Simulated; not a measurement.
# Band gap of MoSSe/MoSSe (bilayer of trigonal-prismatic sheets) from density functionals to GW

Wanted: a ladder of band gaps for MoSSe/MoSSe (bilayer of trigonal-prismatic sheets), cheapest first.

Main program and level: unnamed code; density functionals, hybrids and G0W0, plane waves, PAW.

Report form: the programs' logs are mostly left out.

### 1. Set-up

The cell holds 6 atoms: 2 Mo, 2 S and 2 Se. Its edges and angles: a = 3.217 Å, b = 3.217 Å, c = 41.900 Å, α = 90.0°, β = 90.0°, γ = 120.0°. Regions: layer 1 (MoSSe), 3 atoms (1 Mo, 1 S and 1 Se); layer 2 (MoSSe), 3 atoms (1 Mo, 1 S and 1 Se). Vacuum lies along c.

The structure was relaxed with PBE-D3(BJ). The runs that relaxed it are not among those shown. The Coulomb interaction is cut off across the vacuum.

### 2. PBE on the 9×9×1 mesh

The cheap functional maps the bands first; the places of the edges decide which points the dearer methods must see.

This step: DFT, PBE, plane waves, PAW; PAW set soft_1.

The input, input.yaml:

```yaml
crystal:
  lattice:
    - [3.216814335, 0.0, 0.0]
    - [-1.6084071675, 2.7858429333, 0.0]
    - [0.0, 0.0, 41.9]
  atoms:
    - { symbol: Mo, position: [0.3333333333, 0.6666666667, 0.4295012401] }
    - { symbol: S, position: [0.6666666667, 0.3333333333, 0.4660014567] }
    - { symbol: Se, position: [0.6666666667, 0.3333333333, 0.388706206] }
    - { symbol: Mo, position: [0.6666666667, 0.3333333333, 0.5705244243] }
    - { symbol: S, position: [0.0, 0.0, 0.5339944824] }
    - { symbol: Se, position: [0.0, 0.0, 0.611293794] }
  periodic: [true, true, false]
kpoints:
  mp_grid: { grid: [9, 9, 1] }
  band_path:
    path:
      - [0, 0, 0]
      - [0.5, 0, 0]
      - [0.3333333333333, 0.3333333333333, 0]
      - [0, 0, 0]
    npoints: 10
hamiltonian:
  xc: pbe
  pseudopotentials: { kind: paw, paw: { folder: soft_1 } }
scf:
  occupations: { method: fermi_dirac, width: 0.02 }
  n_extra_bands: 6
output:
  eigenvalues: true
  write_density: true
  write_potential: true
  elf: true
  volumetric_format: npy
```

Run with:

```sh
dft run input.yaml --threads 4 --pin off --max-ram 17510MiB --backend cpu --events-out ev --progress --plain --runs-dir out
```

Run time: 19 s. Hardware: 4 threads of Intel Xeon Platinum 8375C at 2.90GHz (Ice Lake), shared host; peak memory 0.87 GiB.

Numbers from this step:

- filled bands: 36
- gap: 0.8312 eV
- valence top at: Γ
- conduction bottom at: k = (0.167, 0.167, 0.000)
- least direct gap: 1.575 eV
- cell height: 41.90 Å
- thickness between outer atoms: 9.326 Å
- ionisation potential (top face): 4.439 eV
- electron affinity (top face): 3.608 eV

The gap is indirect, with the least direct gap 0.74 eV higher.

### 3. PBE+SOC on the 9×9×1 mesh

The many-body steps leave out spin-orbit coupling, so its effect is taken from a two-component run, with twice the bands.

This step: DFT, PBE with spin-orbit coupling, plane waves, PAW; PAW set soft_1.

input.yaml, as its differences from that of step 2:

```diff
@@ -17,18 +17,17 @@
     path:
-      - [0, 0, 0]
-      - [0.5, 0, 0]
-      - [0.3333333333333, 0.3333333333333, 0]
-      - [0, 0, 0]
-    npoints: 10
+      - [0.0, 0.0, 0.0]
+      - [0.5, 0.0, 0.0]
+      - [0.3333333333, 0.3333333333, 0.0]
+      - [0.1666666667, 0.1666666667, 0.0]
+    npoints: 1
 hamiltonian:
   xc: pbe
-  pseudopotentials: { kind: paw, paw: { folder: soft_1 } }
+  pseudopotentials: { kind: paw_fr, paw: { folder: soft_1 } }
 scf:
   occupations: { method: fermi_dirac, width: 0.02 }
-  n_extra_bands: 6
+  n_extra_bands: 12
+magnetization:
+  noncollinear: true
+  spin_orbit: true
 output:
   eigenvalues: true
-  write_density: true
-  write_potential: true
-  elf: true
-  volumetric_format: npy
```

Run time: 51 s. Hardware: 4 threads; peak memory 2.6 GiB; 3.2 min of CPU time.

This step gave:

```yaml
gap: 0.8221 eV
valence_top_at: Γ
conduction_bottom_at: k = (0.167, 0.167, 0.000)
least_direct_gap: 1.480 eV
cell_height: 41.90 Å
thickness_between_outer_atoms: 9.326 Å
ionisation_potential_top_face: 4.433 eV
electron_affinity_top_face: 3.611 eV
```

The gap stands −0.01 eV against PBE.

### 4. HSE06 on the 6×6×1 mesh

HSE06 mixes in a quarter of exact exchange at short range. Exchange couples all pairs of k points, which makes a full band path dear, so levels are read on the mesh and at chosen points.

This step: DFT, HSE06, plane waves, PAW; PAW set soft_1.

input.yaml, as its differences from that of step 3:

```diff
@@ -14,3 +14,3 @@
 kpoints:
-  mp_grid: { grid: [9, 9, 1] }
+  mp_grid: { grid: [6, 6, 1] }
   band_path:
@@ -23,11 +23,12 @@
 hamiltonian:
-  xc: pbe
-  pseudopotentials: { kind: paw_fr, paw: { folder: soft_1 } }
+  xc: hse06
+  pseudopotentials: { kind: paw, paw: { folder: soft_1 } }
 scf:
-  occupations: { method: fermi_dirac, width: 0.02 }
-  n_extra_bands: 12
-magnetization:
-  noncollinear: true
-  spin_orbit: true
+  occupations: { method: fixed }
+  n_extra_bands: 6
 output:
   eigenvalues: true
+  write_density: true
+  write_potential: true
+  elf: true
+  volumetric_format: npy
```

Run time: 3.1 min. Hardware: 4 threads; peak memory 5.8 GiB; 11 min of CPU time.

Numbers from this step:

```
gap                             : 1.343 eV
valence top at                  : Γ
conduction bottom at            : K
least direct gap                : 2.046 eV
ionisation potential (top face) : 4.846 eV
electron affinity (top face)    : 3.504 eV
```

The gap stands +0.51 eV against PBE, and the conduction bottom moves to (0.333, 0.333, 0.000).

### 5. G0W0@PBE, 6×6×1 mesh, 553 empty bands, screening to 75 eV, PAW set soft_1 files

Now the one-shot GW correction: screening in the RPA, then the self-energy of the levels asked for. This step takes PAW set soft_1 files.

This step: G0W0 on PBE, plane waves, PAW; PAW set soft_1.

input.yaml, as its differences from that of step 4:

```diff
@@ -15,11 +15,4 @@
   mp_grid: { grid: [6, 6, 1] }
-  band_path:
-    path:
-      - [0.0, 0.0, 0.0]
-      - [0.5, 0.0, 0.0]
-      - [0.3333333333, 0.3333333333, 0.0]
-      - [0.1666666667, 0.1666666667, 0.0]
-    npoints: 1
 hamiltonian:
-  xc: hse06
+  xc: pbe
   pseudopotentials: { kind: paw, paw: { folder: soft_1 } }
@@ -27,8 +20,8 @@
   occupations: { method: fixed }
-  n_extra_bands: 6
-output:
-  eigenvalues: true
-  write_density: true
-  write_potential: true
-  elf: true
-  volumetric_format: npy
+  convergence: { dr2_threshold: 1.0e-10 }
+gw:
+  n_empty_bands: 553
+  ecut_chi: 75.0
+  qp_bands: [v2, c2]
+  qp_kpoints: band_edges
+  screening: { model: contour_deformation }
```

Run time: 9.6 min. Hardware: 4 threads; peak memory 6.9 GiB.

This step gave:

```
bands summed                                 : 589
plane waves in the screening matrix          : 539
G0W0 gap on the mesh                         : 1.286 eV
k of the valence top                         : 0, 0, 0
k of the conduction bottom                   : 0.1667, 0.1667, 0
starting gap on the mesh                     : 0.8328 eV
least direct G0W0 gap on the computed points : 2.139 eV
```

The gap on the mesh goes from 0.83 eV to 1.29 eV, a correction of +0.45 eV. Between the two edge states, bare exchange in place of the xc potential would open the gap by 4.81 eV, and correlation takes back 4.36 eV.

### 6. All levels together

Times are wall times on 4 threads of Intel Xeon Platinum 8375C at 2.90GHz (Ice Lake), shared host, good to a factor of about two. G0W0 rows are gaps on the mesh, lowered by the amount that the mesh misses the start's edges, a rough step that assumes the same correction there, and left as they are where G0W0 moved an edge. Each GW time includes its own self-consistent start, and the row with a band path holds that path's cost.

```
   level   mesh  empty bands, cutoff  gap (eV)  least direct gap (eV)     time
     PBE  9×9×1                    -      0.83                   1.57     19 s
 PBE+SOC  9×9×1                    -      0.82                   1.48     51 s
   HSE06  6×6×1                    -      1.34                   2.05  3.1 min
G0W0@PBE  6×6×1           553, 75 eV      1.29                      -  9.6 min
```

### 7. What came out

```yaml
pbe: 0.83 eV
pbe_soc: 0.82 eV
hse06: 1.34 eV
g0w0_pbe: 1.29 eV (589 bands)
how_g0w0_is_read: gap on the mesh, lowered by the amount that the mesh misses the start's edges, a rough step that assumes the same correction there
known_limits: not at the basis limit; coarse mesh for a sheet; no spin-orbit coupling
```

**Reading.** The lowest rung within 0.25 eV of G0W0@PBE is HSE06 (1.34 eV). Of the functionals, HSE06 lies nearest G0W0@PBE (+0.06 eV), at 0.32 times its time. Spin-orbit coupling changes the PBE gap by −0.009 eV; only rows marked SOC hold it. Bands and cutoff are finite, so the gap is not at the basis limit. The miss can reach some tenths of an eV and take either sign; the mesh is an error of its own. The mesh in the plane is coarse for a sheet; gap and any exciton binding can still move on denser ones.

[Paths, hosts, dates, memory and timing lines, banners, echoed tables and standing remarks are left out of the program output.]

[Logs are printed without paths, hosts, clocks, repeated set-up lines and the standing remarks that a program may print on its own settings, such as how far it seeks lower states.]

[Runs of the session that timed out or met a known fault of the program may be left out.]

[Cells called generated may have been cut or substituted from an entry of the Crystallography Open Database or the Materials Project.]

[Hosts, paths, dates, database ids (printed as entryN), source tags and the programs' standing remarks are cut or masked in the printed files.]
